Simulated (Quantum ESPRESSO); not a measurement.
# AlGaAs2 (P-4m2): zone-centre phonons, part 2 of 3

Which modes does AlGaAs2 (P-4m2) have at the zone centre?

Quantum ESPRESSO 7.5; DFT LDA, scalar-relativistic, plane waves, GBRV ultrasoft pseudopotentials.

So far. Step 2 (A first look): A gap of 0.91 eV opens on this mesh, so the crystal is taken as an insulator; the start stands at -0.95 GPa. Step 4 (Self-consistent run for the response): The cell stands at 0.0010 GPa, close enough for phonons. The relaxed cell has a = 3.982, c = 5.608 Å (conventional setting).

The structure was built from a prototype and need not be the compound's stable phase.

## 5. Zone-centre response

At q = 0 one unit cell holds all displacements; symmetry groups them into irreducible representations that are solved one by one. The response to a field gives ε∞ and the Born charges, which polar modes need.

Contents of ph.in:

```
phonons
 &inputph
    prefix='x',
    outdir='./tmp',
    fildyn='g.dyn',
    tr2_ph=1.0d-18,
    epsil=.true.,
 /
0.000000000000 0.000000000000 0.000000000000
```

Started as:

```
$ OMP_NUM_THREADS=1 mpirun -n 4 ph.x -nk 4 -in ph.in > ph.out
```

The log of the run:

```text
[banners, grids, parts of the stress and lines that vanish by symmetry left out]
[banner, memory and clock lines left out]
Program PHONON v.7.5

     ./tmp/x.save/

     IMPORTANT: XC functional enforced from input :
     Exchange-correlation= PZ
                           (   1   1   0   0   0   0   0)
     Any further DFT definition will be discarded
     Please, verify this is what you really want

     G-vector sticks info

     Reading collected, re-writing distributed wavefunctions in ./tmp/

     Number and degeneracy of irreps per q-point
       N         xq(1)         xq(2)         xq(3)   N irreps
       1   0.000000000   0.000000000   0.000000000       8
        1   1   1   1   2   2   2   2

     Calculation of q =    0.0000000   0.0000000   0.0000000

     phonons

     bravais-lattice index     =            6
     lattice parameter (alat)  =       7.5241  a.u.
     unit-cell volume          =     599.9889 (a.u.)^3
     number of atoms/cell      =            4
     number of atomic types    =            3
     kinetic-energy cut-off    =      50.0000  Ry
     charge density cut-off    =     300.0000  Ry
     convergence threshold     =      1.0E-18
     beta                      =       0.7000
     number of iterations used =            4
     Exchange-correlation= PZ
                           (   1   1   0   0   0   0   0)

     celldm(1)=    7.52407  celldm(2)=    0.00000  celldm(3)=    1.40859
     celldm(4)=    0.00000  celldm(5)=    0.00000  celldm(6)=    0.00000

     crystal axes: (cart. coord. in units of alat)
               a(1) = (  1.0000  0.0000  0.0000 )
               a(2) = (  0.0000  1.0000  0.0000 )
               a(3) = (  0.0000  0.0000  1.4086 )

     reciprocal axes: (cart. coord. in units 2 pi/alat)
               b(1) = (  1.0000  0.0000  0.0000 )
               b(2) = (  0.0000  1.0000  0.0000 )
               b(3) = (  0.0000  0.0000  0.7099 )

     Atoms inside the unit cell:

     Cartesian axes

     site n.  atom      mass           positions (alat units)
        1  Al     26.9815   tau(    1) = (    0.00000    0.00000    0.00000  )
        2  As     74.9216   tau(    2) = (    0.50000    0.00000    0.35216  )
        3  As     74.9216   tau(    3) = (    0.00000    0.50000    1.05643  )
        4  Ga     69.7230   tau(    4) = (    0.50000    0.50000    0.70430  )

     Computing dynamical matrix for
                    q = (   0.0000000   0.0000000   0.0000000 )

      9 Sym.Ops. (with q -> -q+G )

     G cutoff =  430.1963  (  52707 G-vectors)     FFT grid: ( 45, 45, 60)
     G cutoff =  286.7976  (  28659 G-vectors)  smooth grid: ( 36, 36, 48)
     number of k points=    45
                       cart. coord. in units 2pi/alat
        k(    1) = (   0.0000000   0.0000000   0.0000000), wk =   0.0078125
        k(    2) = (   0.0000000   0.0000000   0.1774821), wk =   0.0156250
        k(    3) = (   0.0000000   0.0000000  -0.3549643), wk =   0.0078125
        [... further k-points left out ...]

     PseudoPot. # 1 for Al read from file:
     ./pseudo/Al.upf
     Pseudo is Ultrasoft + core correction, Zval =  3.0

     PseudoPot. # 2 for As read from file:
     ./pseudo/As.upf
     Pseudo is Ultrasoft + core correction, Zval =  5.0

     PseudoPot. # 3 for Ga read from file:
     ./pseudo/Ga.upf
     Pseudo is Ultrasoft + core correction, Zval = 19.0

     Mode symmetry, D_2d (-42m) point group:

     Electric field:
     Dielectric constant
     Born effective charges as d Force / d E

     Atomic displacements:
     There are    8 irreducible representations

     Representation     1      1 modes -  To be done

     Representation     2      1 modes -  To be done

     Representation     3      1 modes -  To be done

     Representation     4      1 modes -  To be done

     Representation     5      2 modes -  To be done

     Representation     6      2 modes -  To be done

     Representation     7      2 modes -  To be done

     Representation     8      2 modes -  To be done

     Alpha used in Ewald sum =   2.8000

     Electric Fields Calculation

      iter #   1   av.it.:   9.9
      thresh= 1.000E-02 alpha_mix =  0.700 |ddv_scf|^2 =  1.956E-07

      [... iterations left out ...]
      iter #  10   av.it.:  19.9
      thresh= 7.006E-10 alpha_mix =  0.700 |ddv_scf|^2 =  7.662E-19

     End of electric fields calculation

          Dielectric constant in cartesian axis

          (      12.925833118       0.000000000       0.000000000 )
          (      -0.000000000      12.925833118       0.000000000 )
          (       0.000000000       0.000000000      12.204352813 )

          Effective charges (d Force / dE) in cartesian axis without acoustic sum rule applied (asr)

           atom    1  Al    Mean Z*:        1.99179
      Ex  (        1.94635        0.00000        0.00000 )
      Ey  (        0.00000        1.94635        0.00000 )
      Ez  (        0.00000        0.00000        2.08268 )
           atom    2  As    Mean Z*:       -2.15246
      Ex  (       -2.02488        0.00000        0.00000 )
      Ey  (        0.00000       -2.28068        0.00000 )
      Ez  (        0.00000        0.00000       -2.15182 )
           atom    3  As    Mean Z*:       -2.15246
      Ex  (       -2.28068        0.00000        0.00000 )
      Ey  (        0.00000       -2.02488        0.00000 )
      Ez  (        0.00000        0.00000       -2.15182 )
           atom    4  Ga    Mean Z*:        2.17920
      Ex  (        2.18492        0.00000        0.00000 )
      Ey  (        0.00000        2.18492        0.00000 )
      Ez  (        0.00000        0.00000        2.16775 )

          Effective charges Sum: Mean:       -0.13393
             -0.17429        0.00000        0.00000
              0.00000       -0.17429        0.00000
              0.00000        0.00000       -0.05320

          Effective charges (d Force / dE) in cartesian axis with asr applied:
           atom    1  Al    Mean Z*:        2.02527
      E*x (        1.98992       -0.00000        0.00000 )
      E*y (       -0.00000        1.98992        0.00000 )
      E*z (        0.00000        0.00000        2.09599 )
           atom    2  As    Mean Z*:       -2.11898
      E*x (       -1.98130       -0.00000        0.00000 )
      E*y (       -0.00000       -2.23710        0.00000 )
      E*z (        0.00000        0.00000       -2.13852 )
           atom    3  As    Mean Z*:       -2.11898
      E*x (       -2.23710        0.00000        0.00000 )
      E*y (       -0.00000       -1.98130        0.00000 )
      E*z (        0.00000        0.00000       -2.13852 )
           atom    4  Ga    Mean Z*:        2.21268
      E*x (        2.22849       -0.00000        0.00000 )
      E*y (        0.00000        2.22849        0.00000 )
      E*z (        0.00000        0.00000        2.18105 )

     Representation #   1 mode #   1

     Self-consistent Calculation

      iter #   1   av.it.:   7.6
      thresh= 1.000E-02 alpha_mix =  0.700 |ddv_scf|^2 =  3.850E-06

      [... iterations left out ...]
      iter #  11   av.it.:  20.8
      thresh= 1.634E-10 alpha_mix =  0.700 |ddv_scf|^2 =  4.121E-19

     End of self-consistent calculation

     Convergence has been achieved

     Representation #   2 mode #   2

     Self-consistent Calculation

      iter #   1   av.it.:   5.0
      thresh= 1.000E-02 alpha_mix =  0.700 |ddv_scf|^2 =  2.659E-07

      [... iterations left out ...]
      iter #   9   av.it.:  19.9
      thresh= 1.729E-10 alpha_mix =  0.700 |ddv_scf|^2 =  1.010E-19

     End of self-consistent calculation

     Convergence has been achieved

     Representation #   3 mode #   3

     Self-consistent Calculation

      iter #   1   av.it.:   7.6
      thresh= 1.000E-02 alpha_mix =  0.700 |ddv_scf|^2 =  1.103E-07

      [... iterations left out ...]
      iter #   9   av.it.:  21.3
      thresh= 4.436E-10 alpha_mix =  0.700 |ddv_scf|^2 =  8.534E-19

     End of self-consistent calculation

     Convergence has been achieved

     Representation #   4 mode #   4

     Self-consistent Calculation

[...]
[... iterations left out ...]
[...]
End of self-consistent calculation

     Convergence has been achieved

     Representation #   5 modes #   5   6

     Self-consistent Calculation

[...]
[... iterations left out ...]
[...]
End of self-consistent calculation

     Convergence has been achieved

     Representation #   6 modes #   7   8

     Self-consistent Calculation

[...]
[... iterations left out ...]
[...]
End of self-consistent calculation

     Convergence has been achieved

     Representation #   7 modes #   9  10

     Self-consistent Calculation

      iter #   1   av.it.:   8.1
      thresh= 1.000E-02 alpha_mix =  0.700 |ddv_scf|^2 =  5.200E-08

      [... iterations left out ...]
      iter #   8   av.it.:  22.7
      thresh= 4.980E-10 alpha_mix =  0.700 |ddv_scf|^2 =  5.237E-19

     End of self-consistent calculation

     Convergence has been achieved

     Representation #   8 modes #  11  12

     Self-consistent Calculation

      iter #   1   av.it.:   4.1
      thresh= 1.000E-02 alpha_mix =  0.700 |ddv_scf|^2 =  8.794E-09

      [... iterations left out ...]
      iter #   8   av.it.:  21.1
      thresh= 2.391E-10 alpha_mix =  0.700 |ddv_scf|^2 =  1.728E-19

     End of self-consistent calculation

     Convergence has been achieved

     Number of q in the star =    1
     List of q in the star:
          1   0.000000000   0.000000000   0.000000000

          Dielectric constant in cartesian axis

          (      12.925833118       0.000000000       0.000000000 )
          (      -0.000000000      12.925833118       0.000000000 )
          (       0.000000000       0.000000000      12.204352813 )

          Effective charges (d Force / dE) in cartesian axis without acoustic sum rule applied (asr)

           atom    1  Al    Mean Z*:        1.99179
      Ex  (        1.94635        0.00000        0.00000 )
      Ey  (        0.00000        1.94635        0.00000 )
      Ez  (        0.00000        0.00000        2.08268 )
           atom    2  As    Mean Z*:       -2.15246
      Ex  (       -2.02488        0.00000        0.00000 )
      Ey  (        0.00000       -2.28068        0.00000 )
      Ez  (        0.00000        0.00000       -2.15182 )
           atom    3  As    Mean Z*:       -2.15246
      Ex  (       -2.28068        0.00000        0.00000 )
      Ey  (        0.00000       -2.02488        0.00000 )
      Ez  (        0.00000        0.00000       -2.15182 )
           atom    4  Ga    Mean Z*:        2.17920
      Ex  (        2.18492        0.00000        0.00000 )
      Ey  (        0.00000        2.18492        0.00000 )
      Ez  (        0.00000        0.00000        2.16775 )

          Effective charges Sum: Mean:       -0.13393
             -0.17429        0.00000        0.00000
              0.00000       -0.17429        0.00000
              0.00000        0.00000       -0.05320

          Effective charges (d Force / dE) in cartesian axis with asr applied:
           atom    1  Al    Mean Z*:        2.02527
      E*x (        1.98992       -0.00000        0.00000 )
      E*y (       -0.00000        1.98992        0.00000 )
      E*z (        0.00000        0.00000        2.09599 )
           atom    2  As    Mean Z*:       -2.11898
      E*x (       -1.98130       -0.00000        0.00000 )
      E*y (       -0.00000       -2.23710        0.00000 )
      E*z (        0.00000        0.00000       -2.13852 )
           atom    3  As    Mean Z*:       -2.11898
      E*x (       -2.23710        0.00000        0.00000 )
      E*y (       -0.00000       -1.98130        0.00000 )
      E*z (        0.00000        0.00000       -2.13852 )
           atom    4  Ga    Mean Z*:        2.21268
      E*x (        2.22849       -0.00000        0.00000 )
      E*y (        0.00000        2.22849        0.00000 )
      E*z (        0.00000        0.00000        2.18105 )

     Diagonalizing the dynamical matrix

     q = (    0.000000000   0.000000000   0.000000000 )

 **************************************************************************
     freq (    1) =      -0.209505 [THz] =      -6.988325 [cm-1]
     freq (    2) =      -0.209505 [THz] =      -6.988325 [cm-1]
     freq (    3) =      -0.196330 [THz] =      -6.548875 [cm-1]
     freq (    4) =       2.494697 [THz] =      83.214145 [cm-1]
     freq (    5) =       2.494697 [THz] =      83.214145 [cm-1]
     freq (    6) =       6.503404 [THz] =     216.930202 [cm-1]
     freq (    7) =       7.582603 [THz] =     252.928398 [cm-1]
     freq (    8) =       7.604294 [THz] =     253.651960 [cm-1]
     freq (    9) =       7.604294 [THz] =     253.651960 [cm-1]
     freq (   10) =      10.724633 [THz] =     357.735237 [cm-1]
     freq (   11) =      10.724633 [THz] =     357.735237 [cm-1]
     freq (   12) =      11.227238 [THz] =     374.500362 [cm-1]
 **************************************************************************

     Mode symmetry, D_2d (-42m) point group:

     freq (   1-   2) =         -7.0  [cm-1]   --> E    X_5  W_3   I+R
     freq (   3-   3) =         -6.5  [cm-1]   --> B_2  X_3  W_2   I+R
     freq (   4-   5) =         83.2  [cm-1]   --> E    X_5  W_3   I+R
     freq (   6-   6) =        216.9  [cm-1]   --> A_1  X_1  W_1   R
     freq (   7-   7) =        252.9  [cm-1]   --> B_2  X_3  W_2   I+R
     freq (   8-   9) =        253.7  [cm-1]   --> E    X_5  W_3   I+R
     freq (  10-  11) =        357.7  [cm-1]   --> E    X_5  W_3   I+R
     freq (  12-  12) =        374.5  [cm-1]   --> B_2  X_3  W_2   I+R
```

Wall time 16 min (4 MPI ranks of Intel Xeon at 2.70GHz, shared host); 62 min of CPU time.

Read from the output:

* miss of the charge sum rule: 0.1743 e
* largest acoustic frequency at the zone centre before the sum rule: -6.99 cm⁻¹
* highest optical zone-centre mode (no LO-TO term): 374.5 cm⁻¹
* lowest optical zone-centre mode: 83.21 cm⁻¹
* mean high-frequency dielectric constant: 12.69
* largest Born charge in size (third of the trace): 2.179 e

Born charge (rows field, columns displacement), before the sum rule (e), principal values of the symmetric part by kind of site:

```csv
atom,atoms with these values,low,middle,high,mean
Al1,1,1.95,1.95,2.08,1.99
As2,2,-2.28,-2.15,-2.02,-2.15
Ga4,1,2.17,2.18,2.18,2.18
```

In full for Ga4:

```
2.18 0.00 0.00
0.00 2.18 0.00
0.00 0.00 2.17
```

High-frequency dielectric tensor:

```
12.93  0.00  0.00
 0.00 12.93  0.00
 0.00  0.00 12.20
```

The acoustic modes at Γ come out as far as 7.0 cm⁻¹ from zero, where they should vanish, a small numerical error; the Born charges miss their sum rule by 0.17 e, too much: mesh or cutoff is short for the field response.

## 6. Modes with the sum rule

A rigid shift of the crystal must cost nothing, but grids and finite bases break this; the acoustic sum rule is imposed before the matrix is diagonalised again. With Born charges the intensities follow, and the static dielectric tensor.

Contents of dynmat.in:

```
 &input
    fildyn='g.dyn',
    asr='crystal',
    fileig='dynmat.eig',
    lperm=.true.,
 /
```

Started as:

```
$ dynmat.x -in dynmat.in > dynmat.out
```

The log of the run:

```text
[banner, memory and clock lines left out]
Program DYNMAT v.7.5

     Reading Dynamical Matrix from file g.dyn
     ...Force constants read
     ...epsilon and Z* read
     Acoustic Sum Rule: || Z*(ASR) - Z*(orig)|| =    1.260794E-01
     Acoustic Sum Rule: ||dyn(ASR) - dyn(orig)||=    4.421566E-04
     A direction for q was not specified:TO-LO splitting will be absent

     Polarizability (A^3 units)
     multiply by 0.204285 for Clausius-Mossotti correction
        84.377264   -0.000000    0.000000
         0.000000   84.377264    0.000000
         0.000000    0.000000   79.272671

     IR activities are in (D/A)^2/amu units

# mode   [cm-1]    [THz]      IR
    1     -0.00   -0.0000    0.0000
    2     -0.00   -0.0000    0.0000
    3      0.00    0.0000    0.0000
    4     83.20    2.4943    0.0056
    5     83.20    2.4943    0.0056
    6    216.93    6.5034    0.0000
    7    252.93    7.5827    2.7799
    8    253.65    7.6043    2.3459
    9    253.65    7.6043    2.3459
   10    357.75   10.7251    5.4275
   11    357.75   10.7251    5.4275
   12    374.51   11.2276    5.3671

Electronic dielectric permittivity tensor (relative, adimensional)
        12.925833   -0.000000    0.000000
         0.000000   12.925833    0.000000
         0.000000    0.000000   12.204353

 ... with zone-center polar mode contributions
        14.837330   -0.000000    0.000000
        -0.000000   14.837330   -0.000000
         0.000000   -0.000000   14.164710

[end of the log left out, with the tail of the file of modes that dynmat.x writes under the same name]
```

Wall time 0.75 s (1 thread).

This step gave:

```yaml
lowest_optical_zone_centre_mode: 83.2 cm⁻¹
mean_static_dielectric_constant: 14.61
```

Unit eigenvectors of the mass-weighted matrix after the sum rule; no LO-TO term. Modes at Γ, with each element's share of the kinetic energy:

```csv
mode,frequency (cm⁻¹),Al %,As %,Ga %
1,0.0,11,61,28
2,0.0,11,61,28
3,0.0,11,61,28
4,83.2,16,60,24
5,83.2,16,60,24
6,216.9,0,100,0
7,252.9,2,27,71
8,253.6,1,52,47
9,253.6,1,52,47
10,357.8,72,27,1
11,357.8,72,27,1
12,374.5,87,12,0
```

Displacements in mode 5 (83.2 cm⁻¹), the largest set to 1:
```
Al1 -0.23  1.00  0.00
As2 -0.22 -0.63  0.00
As3  0.14  0.97  0.00
Ga4  0.17 -0.75  0.00
```

Displacements in mode 12 (374.5 cm⁻¹), the largest set to 1:
```
Al1  0.00  0.00  1.00
As2  0.00  0.00 -0.16
As3  0.00  0.00 -0.16
Ga4  0.00  0.00 -0.04
```

Degenerate modes summed, no LO-TO term. Lines of the infrared spectrum (strongest = 100):

```csv
position (cm⁻¹),lines merged,"IR intensity, relative"
83,2,0.1
217,1,0.0
253,1,26
254,2,43
358,2,100
375,1,49
```

Static dielectric tensor (ions relaxed, fixed cell):

```
14.84  0.00  0.00
 0.00 14.84  0.00
 0.00  0.00 14.16
```

The rule moves no optical mode by more than 0.1 cm⁻¹.

## 7. Sum rules set otherwise (asr no)

Without the rule the raw error of the acoustic modes shows.

Contents of dynmat.in:

```
 &input
    fildyn='g.dyn',
    asr='no',
    fileig='dynmat.eig',
    lperm=.true.,
 /
```

Started as:

```
$ dynmat.x -in dynmat.in > dynmat.out
```

The log of the run:

```text
[banner, memory and clock lines left out]
Program DYNMAT v.7.5

     Reading Dynamical Matrix from file g.dyn
     ...Force constants read
     ...epsilon and Z* read
     A direction for q was not specified:TO-LO splitting will be absent

     Polarizability (A^3 units)
     multiply by 0.204285 for Clausius-Mossotti correction
        84.377264   -0.000000    0.000000
         0.000000   84.377264    0.000000
         0.000000    0.000000   79.272671

     IR activities are in (D/A)^2/amu units

# mode   [cm-1]    [THz]      IR
    1     -6.99   -0.2095    0.0028
    2     -6.99   -0.2095    0.0028
    3     -6.55   -0.1963    0.0003
    4     83.21    2.4947    0.0072
    5     83.21    2.4947    0.0072
    6    216.93    6.5034    0.0000
    7    252.93    7.5826    2.7814
    8    253.65    7.6043    2.3471
    9    253.65    7.6043    2.3471
   10    357.74   10.7246    5.3261
   11    357.74   10.7246    5.3261
   12    374.50   11.2272    5.3339

Electronic dielectric permittivity tensor (relative, adimensional)
        12.925833   -0.000000    0.000000
         0.000000   12.925833    0.000000
         0.000000    0.000000   12.204353

 ... with zone-center polar mode contributions
        14.824165    0.000000   -0.000000
         0.000000   14.824165    0.000000
        -0.000000    0.000000   14.159654

7 [cm-1]
[end of the log left out, with the tail of the file of modes that dynmat.x writes under the same name]
```

The job ended after 0.67 s (1 thread).

Numbers from this step:

- lowest optical zone-centre mode: 83.21 cm⁻¹
- mean static dielectric constant: 14.60

Zone-centre frequencies as printed; negative means imaginary. Modes:

```csv
mode,frequency (cm⁻¹)
1,-6.99
2,-6.99
3,-6.55
4,83.21
5,83.21
6,216.9
7,252.9
8,253.7
9,253.7
10,357.7
11,357.7
12,374.5
```

Against the first rule no mode moves by more than 7.0 cm⁻¹.

(Continued in part 3 of 3.)

[Host names and launcher messages were left out of these logs when they were recorded.]

[Logs are printed without paths, hosts, clocks, repeated set-up lines and the standing remarks that a program may print on its own settings, such as how far it seeks lower states.]

[Hosts, paths, dates, database ids (printed as entryN), source tags and the programs' standing remarks are cut or masked in the printed files.]
